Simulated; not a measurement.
**Interface layers in Ti/MgO/Ti**

Aim: how does a layer inserted at one face change the conductance of Ti/MgO/Ti? Both electrodes are Ti hcp(0001); the barrier is MgO rock salt(111) (O and O faces). In the first transport cell, after relaxation, the nearest pair of electrode and barrier is Ti–O at 1.82 Å, along the normal, at the lower face and Ti–O at 1.81 Å, along the normal, at the upper one. Added layers are forced onto the same net, whatever their own spacing. All share a net of side 2.93 Å, which strains the lower electrode by +0.0 % and the barrier by -2.5 %, against typed lattice constants near PBE's. The first steps treat the bulk electrodes alone.

Program: an electronic-structure code. Level of theory: PBE DFT, plane waves, PAW files, in the first sound run; inputs show where later runs differ. Results are calculated unless marked as measured.

Report form: the programs' logs are mostly left out.

## Step 1: Set-up

The structure is hexagonal, space group P6_3/mmc (No. 194). Conventional cell: a = 2.930 Å, b = 2.930 Å, c = 4.650 Å, α = 90.00°, β = 90.00°, γ = 120.00°. Ti has 12 Ti at 2.88 to 2.93 Å nearest.

## Step 2: Layer spacing of the electrode

The electrode is held to the junction's net and relaxed along the normal; its spacing is used for the ideal lead layers.

input.yaml

```yaml
crystal:
  lattice:
    - [2.93, 0.0, 0.0]
    - [-1.465, 2.5374544331, 0.0]
    - [0.0, 0.0, 4.65]
  atoms:
    - { symbol: Ti, position: [0.0, 0.0, 0.0] }
    - { symbol: Ti, position: [0.3333333333, 0.6666666667, 0.5] }
kpoints:
  mp_grid: { grid: [18, 18, 7] }
scf:
  occupations: { method: fermi_dirac, width: 0.1 }
  max_iter: 150
hamiltonian:
  xc: pbe
relax:
  f_tol: 0.01
  max_steps: 40
  cell: { fix: [a, b, angles] }
```

The run is started by

```sh
dft run input.yaml --threads 4 --pin off --max-ram 12288MiB --backend cpu --events-out ev --progress --plain --runs-dir out
```

Run time: 4.3 s. Hardware: 4 threads of Arm Neoverse V2, shared host; peak memory 0.39 GiB.

The steps of the relaxation:

```csv
step,energy less that of the first step (eV),largest force component (eV/Å),pressure (GPa),volume (Å³)
1,0.0000,0.0000,0.84,34.57
2,-0.0002,0.0000,0.27,34.75
3,-0.0003,0.0000,0.43,34.70
4*,-0.0003,0.0000,0.43,34.70
```

Relaxation steps marked * repeat the geometry before them on a plane-wave basis chosen anew for their cell, so energy and pressure can jump there.

The run keeps the 24 symmetry operations that it works with, so distortions that break them were not tested.

```csv
"conventional cell, symmetrised",before,after,change
a (Å),2.930,2.930,+0.0 %
b (Å),2.930,2.930,+0.0 %
c (Å),4.650,4.667,+0.4 %
volume (Å³/atom),17.29,17.35,+0.4 %
```

Final coordinates:

```xyz
2
Lattice="2.9300 0.0000 0.0000 -1.4650 2.5375 0.0000 0.0000 0.0000 4.6669" Properties=species:S:1:pos:R:3 pbc="T T T"
Ti    0.0000    0.0000    0.0000
Ti    0.0000    1.6916    2.3334
```

This step gave:

```yaml
free_energy: -4999.3692 eV
fermi_energy: 13.38 eV
pressure: 0.4257 GPa
```

The cell grew by 0.4 % in volume.

## Step 3: Relaxing the interfaces, 15 atoms

System of this step: Ti/MgO/Ti. The cell holds 15 atoms: 8 Ti, 4 O and 3 Mg. Its edges and angles: a = 2.930 Å, b = 2.930 Å, c = 42.060 Å, α = 90.0°, β = 90.0°, γ = 120.0°. Vacuum lies along c.

The starting distances are typed guesses, too rough for a quantity that is exponential in distance. A short slab in vacuum serves: only the barrier and the layers next to it are taken over, and later cells can add or drop layers in the barrier's middle. The dipole correction removes the field that unlike faces would set up across the vacuum.

input.yaml

```yaml
crystal:
  lattice:
    - [2.93, 0.0, 0.0]
    - [-1.465, 2.5374544331, 0.0]
    - [0.0, 0.0, 42.0601636222]
  atoms:
    - { symbol: Ti, position: [0.0, 0.0, 0.1902037299] }
    - { symbol: Ti, position: [0.33333333, 0.66666667, 0.2454816889] }
    - { symbol: Ti, position: [0.0, 0.0, 0.3007596479] }
    - { symbol: Ti, position: [0.33333333, 0.66666667, 0.3560376069] }
    - { symbol: O, position: [0.33333333, 0.66666667, 0.4109589339] }
    - { symbol: Mg, position: [0.66666667, 0.33333333, 0.4406392892] }
    - { symbol: O, position: [0.0, 0.0, 0.4703196446] }
    - { symbol: Mg, position: [0.33333333, 0.66666667, 0.5] }
    - { symbol: O, position: [0.66666667, 0.33333333, 0.5296803554] }
    - { symbol: Mg, position: [0.0, 0.0, 0.5593607108] }
    - { symbol: O, position: [0.33333333, 0.66666667, 0.5890410661] }
    - { symbol: Ti, position: [0.33333333, 0.66666667, 0.6439623931] }
    - { symbol: Ti, position: [0.0, 0.0, 0.6992403521] }
    - { symbol: Ti, position: [0.33333333, 0.66666667, 0.7545183111] }
    - { symbol: Ti, position: [0.0, 0.0, 0.8097962701] }
kpoints:
  mp_grid: { grid: [12, 12, 1] }
scf:
  occupations: { method: fermi_dirac, width: 0.1 }
  max_iter: 150
hamiltonian:
  xc: pbe
efield:
  axis: 3
  dipole_correction: true
relax:
  f_tol: 0.04
  max_steps: 60
output:
  forces: true
```

Wall time 78 s (4 threads); peak memory 1.1 GiB.

This run has no spin polarisation, although Ti can carry a moment.

The steps of the relaxation:

```csv
step,energy less that of the first step (eV),largest force component (eV/Å)
1,0.0000,3.7836
2,-2.0734,3.0898
3,-2.5687,3.4848
4,-3.0897,0.2375
5,-3.2407,0.0932
6,-3.2978,0.0735
7,-3.3009,0.0254
```

The run keeps the 6 symmetry operations that it works with, so distortions that break them were not tested.

The atoms that moved most (Å):

```csv
atom,dx,dy,dz,length
Ti15,0.000,0.000,-0.675,0.675
Ti1,0.000,0.000,0.674,0.674
Ti4,0.000,0.000,0.611,0.611
Ti12,0.000,0.000,-0.611,0.611
Ti13,0.000,0.000,-0.597,0.597
Ti3,0.000,0.000,0.596,0.596
Ti14,0.000,0.000,-0.530,0.530
Ti2,0.000,0.000,0.529,0.529
```

Final coordinates:

```cif
data_structure
_symmetry_space_group_name_H-M 'P 1'
_symmetry_Int_Tables_number 1
_cell_length_a 2.9300
_cell_length_b 2.9300
_cell_length_c 42.0602
_cell_angle_alpha 90.000
_cell_angle_beta 90.000
_cell_angle_gamma 120.000
_cell_volume 312.71
loop_
_atom_site_label
_atom_site_type_symbol
_atom_site_fract_x
_atom_site_fract_y
_atom_site_fract_z
_atom_site_occupancy
Ti1 Ti 0.00000 0.00000 0.20622 1
Ti2 Ti 0.33333 0.66667 0.25805 1
Ti3 Ti 0.00000 0.00000 0.31493 1
Ti4 Ti 0.33333 0.66667 0.37056 1
O5 O 0.33333 0.66667 0.41372 1
Mg6 Mg 0.66667 0.33333 0.44106 1
O7 O 0.00000 0.00000 0.47057 1
Mg8 Mg 0.33333 0.66667 0.50001 1
O9 O 0.66667 0.33333 0.52946 1
Mg10 Mg 0.00000 0.00000 0.55897 1
O11 O 0.33333 0.66667 0.58630 1
Ti12 Ti 0.33333 0.66667 0.62944 1
Ti13 Ti 0.00000 0.00000 0.68505 1
Ti14 Ti 0.33333 0.66667 0.74191 1
Ti15 Ti 0.00000 0.00000 0.79374 1
```

Numbers from this step:

```yaml
free_energy: -28046.6653 eV
fermi_energy: 6.597 eV
```

The largest force component on a free atom ends at 0.025 eV/Å. At one or more of this run's solves the program warned of density in the dipole ramp over its bound, where dipole, forces and levels can be off.

## Step 4: T(E) of the junction, inserted clean, atomic planes in the barrier 7

This step: PBE DFT, plane waves, PAW files; ballistic transmission by layer matching between semi-infinite leads.

System of this step: Ti/MgO/Ti. The cell holds 29 atoms: 22 Ti, 4 O and 3 Mg. Cell: a = 2.930 Å, b = 2.930 Å, c = 71.569 Å, α = 90.0°, β = 90.0°, γ = 120.0°. Regions: left electrode, 11 atoms (11 Ti); barrier, 7 atoms (4 O and 3 Mg); right electrode, 11 atoms (11 Ti). Vacuum lies along c.

The relaxed core is set between ideal electrode layers (this cell holds 7 atomic planes between the electrodes; where that differs from the relaxed slab, whole periods were copied in or cut out without a new relaxation), which the solver continues as semi-infinite leads. A wide energy window on a coarse mesh (18×18) shows where the Fermi level lies against the barrier's bands; the projected density of states shows how far the metals' states reach in.

input.yaml

```yaml
crystal:
  lattice:
    - [2.93, 0.0, 0.0]
    - [-1.465, 2.5374544331, 0.0]
    - [0.0, 0.0, 71.5692673854]
  atoms:
    - { symbol: Ti, position: [0.33333333, 0.66666667, 0.0978073446] }
    - { symbol: Ti, position: [0.0, 0.0, 0.1304114028] }
    - { symbol: Ti, position: [0.33333333, 0.66666667, 0.1630154609] }
    - { symbol: Ti, position: [0.0, 0.0, 0.195619519] }
    - { symbol: Ti, position: [0.33333333, 0.66666667, 0.2282235772] }
    - { symbol: Ti, position: [0.0, 0.0, 0.2608276353] }
    - { symbol: Ti, position: [0.33333333, 0.66666667, 0.2934316934] }
    - { symbol: Ti, position: [0.0, 0.0, 0.3260357516] }
[... 17 atom lines left out ...]
    - { symbol: Ti, position: [0.0, 0.0, 0.804380481] }
    - { symbol: Ti, position: [0.33333333, 0.66666667, 0.8369845391] }
    - { symbol: Ti, position: [0.0, 0.0, 0.8695885972] }
    - { symbol: Ti, position: [0.33333333, 0.66666667, 0.9021926554] }
kpoints:
  mp_grid: { grid: [12, 12, 1] }
scf:
  occupations: { method: fermi_dirac, width: 0.1 }
  max_iter: 150
hamiltonian:
  xc: pbe
output:
  transmission:
    kmesh: [18, 18]
    e_range: [-2, 3]
    de: 0.1
    leads: [[4, 6], [23, 25]]
  dos: { projected: true, e_range: [-6, 5], de: 0.05 }
  write_potential: true
  write_density: true
  volumetric_format: npy
```

Elapsed: 2.9 min, on 4 threads; peak memory 3.4 GiB.

This step gave:

```yaml
free_energy: -63042.1750 eV
fermi_energy: 10.17 eV
level_to_which_the_leads_are_filled: 0 eV from the Fermi level
transmission_at_the_fermi_level_a_spin_zone_mean: 8.75e-5
channels_of_the_lower_lead: 0.5926
channels_of_the_upper_lead: 0.5926
potential_step_in_the_lower_lead: 14.2 meV
potential_step_in_the_upper_lead: 14.2 meV
```

One spin. The transmission, zone mean by energy, zero at the Fermi level:

```csv
energy (eV),"transmission, zone mean"
-2.00,2.6e-4
-1.90,4.2e-5
-1.70,5.5e-5
-1.60,1.1e-5
-1.50,6.7e-6
-1.30,9.4e-6
-1.20,1.0e-5
-1.10,1.2e-5
-0.90,3.1e-5
-0.80,4.9e-5
-0.60,5.3e-5
-0.50,5.8e-5
-0.40,6.1e-5
-0.20,6.9e-5
-0.10,1.1e-4
0.00,8.8e-5
0.20,1.6e-4
0.30,1.8e-4
0.40,1.6e-4
0.60,2.3e-4
0.70,1.2e-4
0.80,6.6e-5
1.00,1.7e-4
1.10,4.1e-4
1.20,0.00645
1.40,7.6e-4
1.50,2.5e-5
1.60,1.8e-5
1.80,1.1e-5
1.90,1.3e-5
2.10,6.6e-4
2.20,1.0e-5
2.30,1.1e-5
2.50,8.4e-6
2.60,6.6e-6
2.70,7.7e-6
2.90,3.9e-5
3.00,2.9e-5
```

One spin. Open channels, zone mean against energy, zero at the Fermi level:

```csv
energy (eV),lower lead,upper lead
-2.00,0.741,0.741
-1.90,0.741,0.741
-1.70,0.694,0.694
-1.60,0.590,0.590
-1.50,0.571,0.571
-1.30,0.694,0.694
-1.20,0.830,0.830
-1.10,0.855,0.855
-0.90,1.36,1.36
-0.80,1.47,1.47
-0.60,1.36,1.36
-0.50,1.04,1.04
-0.40,0.593,0.593
-0.20,0.494,0.488
-0.10,0.586,0.586
0.00,0.593,0.593
0.20,0.870,0.870
0.30,1.17,1.17
0.40,1.30,1.30
0.60,1.35,1.35
0.70,1.35,1.35
0.80,1.26,1.26
1.00,1.12,1.12
1.10,1.06,1.06
1.20,1.22,1.22
1.40,1.06,1.06
1.50,1.08,1.08
1.60,1.11,1.11
1.80,1.10,1.10
1.90,1.10,1.10
2.10,1.15,1.15
2.20,1.13,1.13
2.30,1.06,1.06
2.50,1.15,1.15
2.60,1.11,1.11
2.70,1.30,1.30
2.90,1.43,1.43
3.00,1.73,1.73
```

Transmission over k1 and k2. At 0.0000 eV from the Fermi level.

Ten even steps from '0' (0.00 × 1e-3) to '9' (1.31 × 1e-3):
```
000000000000000000
000000000000000000
000000000000000000
000000000000000000
000000000000000000
000000033000000000
000000399930000000
000000396693000000
000000096169000000
000000039669300000
000000003999300000
000000000033000000
000000000000000000
000000000000000000
000000000000000000
000000000000000000
000000000000000000
000000000000000000
```
Columns: k1 (b1) from -0.5 to 0.444; rows upwards: k2 (b2) from -0.5 to 0.444.

Open channels of the lower lead over k1 and k2. At 0.0000 eV from the Fermi level.

Values, 12 rows by 16 columns, each cell a mean:
```
0.00 0.00 0.00 0.00 0.00 0.00 0.00 0.00 0.00 0.00 0.67 2.00 2.00 2.00 2.00 0.81
0.00 0.00 0.00 0.00 0.00 0.00 0.00 0.00 0.00 0.00 0.22 1.26 2.00 2.00 2.00 2.00
1.78 0.00 0.00 0.00 0.00 0.00 0.52 0.07 0.00 0.00 0.00 0.59 1.70 2.00 2.00 2.00
0.59 0.00 0.00 0.00 0.00 0.44 1.19 0.74 0.59 0.00 0.00 0.00 0.37 0.67 1.70 2.00
0.00 0.00 0.00 0.00 0.74 1.11 1.78 2.00 1.93 1.41 1.11 0.00 0.00 0.00 0.00 0.00
0.00 0.00 0.00 0.00 0.00 0.67 1.78 2.00 2.00 1.93 1.33 0.37 0.00 0.00 0.00 0.00
0.00 0.00 0.00 0.00 0.00 0.00 1.04 1.63 2.00 2.00 1.67 0.85 0.30 0.00 0.00 0.00
0.15 1.33 0.89 0.00 0.00 0.00 0.52 0.37 1.33 1.33 1.22 0.85 0.30 0.00 0.00 0.00
2.00 2.00 2.00 2.00 1.26 0.22 0.00 0.00 0.00 0.30 0.89 0.00 0.00 0.00 0.00 0.00
0.81 2.00 2.00 2.00 2.00 0.67 0.00 0.00 0.00 0.00 0.00 0.00 0.00 0.00 0.00 0.00
0.15 1.48 2.00 2.00 2.00 2.00 0.44 0.00 0.00 0.00 0.00 0.00 0.00 0.00 0.00 0.00
0.00 0.15 0.67 1.26 2.00 1.11 0.15 0.00 0.00 0.00 0.00 0.59 1.33 0.44 0.00 0.00
```
Columns: k1 (b1) from -0.5 to 0.444; rows upwards: k2 (b2) from -0.5 to 0.444.

Projected DOS an atom over height of the atomic layer and energy from the Fermi level. Layers: Ti Ti Ti Ti Ti Ti Ti Ti Ti Ti Ti O Mg O Mg O Mg O Ti Ti Ti Ti Ti Ti Ti Ti Ti Ti Ti; projections on atoms miss part of the total, and the computed bands can run out at the top of the range; a column is the mean of 2 neighbouring layers, the last of those left over.

Ten even steps from '_' (0.00 states/eV) to '@' (2.71 states/eV), each cell a mean:
```
##********--______********++@@
**--::::::________::::::::--@@
==--------..______----------++
**########::______++######****
**++++++==::______==++++++++**
----------..______------------
--========..______--========--
========++..______========++--
--------==::______==------==--
::--------..______::--------::
::::::::::......__::::::::::..
..........__::::__............
..........::====..............
__________--++++::..__________
__________--====--____________
__________==------..__________
__________::....::____________
__________::......____________
__________--....--____________
__________--....::____________
__________..____..____________
__________..____..____________
```
Columns: height of the atomic layer (Å) from 8.17 to 64.6 (not evenly spaced); rows upwards: energy from the Fermi level (eV) from -6 to 0.35.

At the Fermi level the transmission is 8.8e-5, as a zone mean for one spin on this coarse mesh. At the Fermi level the layers of this cell's barrier hold from 0.0012 to 0.034 states an eV and atom. In the worse lead the potential repeats within 14 meV, which the program lets pass.

## Step 5: Conductance on a fine mesh, inserted clean, atomic planes in the barrier 7

The conductance needs T(E) within ten thermal energies of the Fermi level, on steps under 1.5 kT, and a finer mesh (36×36), since the current can rest on few wavevectors.

input.yaml, as its differences from that of step 4:

```diff
@@ -44,9 +44,5 @@
   transmission:
-    kmesh: [18, 18]
-    e_range: [-2, 3]
-    de: 0.1
+    kmesh: [36, 36]
+    e_range: [-0.26, 0.27]
+    de: 0.0375
     leads: [[4, 6], [23, 25]]
-  dos: { projected: true, e_range: [-6, 5], de: 0.05 }
-  write_potential: true
-  write_density: true
-  volumetric_format: npy
```

The job ended after 3.7 min (4 threads; peak memory 2.9 GiB; 13 min of CPU time).

This step gave:

```yaml
transmission_at_the_fermi_level_a_spin_zone_mean: 1.27e-4
channels_of_the_lower_lead: 0.6667
channels_of_the_upper_lead: 0.6667
ballistic_conductance_of_the_lower_lead: 6.80e14 S/m²
ballistic_conductance_of_the_upper_lead: 6.81e14 S/m²
junction_conductance: 1.25e11 S/m²
error_estimates_by_source_in_the_log_s_order: 0.4, 40.5, 13.6, 24.9, 8.3 %
resistance_area_product_beyond_the_leads: 8.029 Ω um²
```

One spin. Transmission, zone mean against energy, zero at the Fermi level:

```csv
energy (eV),"transmission, zone mean"
-0.260,7.2e-5
-0.223,7.4e-5
-0.185,7.9e-5
-0.147,8.9e-5
-0.110,9.5e-5
-0.072,9.8e-5
-0.035,1.0e-4
0.003,1.3e-4
0.040,1.3e-4
0.077,1.3e-4
0.115,1.4e-4
0.152,1.9e-4
0.190,1.7e-4
0.228,1.5e-4
0.265,4.6e-4
```

One spin. The open channels, zone mean, lower lead = upper lead by energy, zero at the Fermi level:

```csv
energy (eV),"open channels, zone mean, lower lead = upper lead"
-0.260,0.486
-0.223,0.514
-0.185,0.573
-0.147,0.605
-0.110,0.573
-0.072,0.596
-0.035,0.637
0.003,0.667
0.040,0.681
0.077,0.699
0.115,0.755
0.152,0.843
0.190,0.940
0.228,0.991
0.265,1.05
```

Transmission over k1 and k2. At 0.0025 eV from the Fermi level.

Values in units of 1e-3, 12 rows by 16 columns, each cell a mean:
```
0.0 0.0 0.0 0.0 0.0 0.0 0.0 0.0 0.0 0.0 0.0 0.0 0.0 0.0 0.0 0.0
0.0 0.0 0.0 0.0 0.0 0.0 0.0 0.0 0.0 0.0 0.0 0.0 0.0 0.0 0.0 0.0
0.0 0.0 0.0 0.0 0.0 0.0 0.0 0.0 0.0 0.0 0.0 0.0 0.0 0.0 0.0 0.0
0.0 0.0 0.0 0.0 0.0 0.4 0.7 0.5 0.2 0.0 0.0 0.0 0.0 0.0 0.0 0.0
0.0 0.0 0.0 0.0 0.2 1.0 1.2 1.2 1.0 0.8 0.1 0.0 0.0 0.0 0.0 0.0
0.0 0.0 0.0 0.0 0.1 0.6 1.2 0.8 0.7 1.1 0.6 0.1 0.0 0.0 0.0 0.0
0.0 0.0 0.0 0.0 0.0 0.2 1.0 1.1 0.9 1.1 0.9 0.6 0.0 0.0 0.0 0.0
0.0 0.0 0.0 0.0 0.0 0.0 0.2 0.7 0.8 1.0 0.6 0.6 0.0 0.0 0.0 0.0
0.0 0.0 0.0 0.0 0.0 0.0 0.0 0.0 0.2 0.6 0.4 0.1 0.0 0.0 0.0 0.0
0.0 0.0 0.0 0.0 0.0 0.0 0.0 0.0 0.0 0.0 0.0 0.0 0.0 0.0 0.0 0.0
0.0 0.0 0.0 0.0 0.0 0.0 0.0 0.0 0.0 0.0 0.0 0.0 0.0 0.0 0.0 0.0
0.0 0.0 0.0 0.0 0.0 0.0 0.0 0.0 0.0 0.0 0.0 0.0 0.0 0.0 0.0 0.0
```
Columns: k1 (b1) from -0.5 to 0.472; rows upwards: k2 (b2) from -0.5 to 0.472.

G = 1.2e11 S/m² (1/G = 8.03 Ω µm²). Apart from band edges and resonances, the largest error estimate is 25 %, from the leads' potential steps. For edges and narrow resonances that could lie between the energies solved the program puts 40 %, while dropping every other energy moves G by 0.4 %. In the worse lead the potential repeats within 14 meV, which the program lets pass, though it still puts 25 % of error on the junction's conductance through them. By hand, Landauer's formula with T at one energy: G = (e²/h) ΣT / A = 3.874e-5 S × 2.5e-4 / 7.435 Å² = 1.3e11 S/m², with T summed over both spins. The printed value averages T over the Fermi window and is 0.94 times this.

[end of part 1 of 3]

[Logs are printed without paths, hosts, clocks, repeated set-up lines and the standing remarks that a program may print on its own settings, such as how far it seeks lower states.]

[Hosts, paths, dates, database ids (printed as entryN), source tags and the programs' standing remarks are cut or masked in the printed files.]
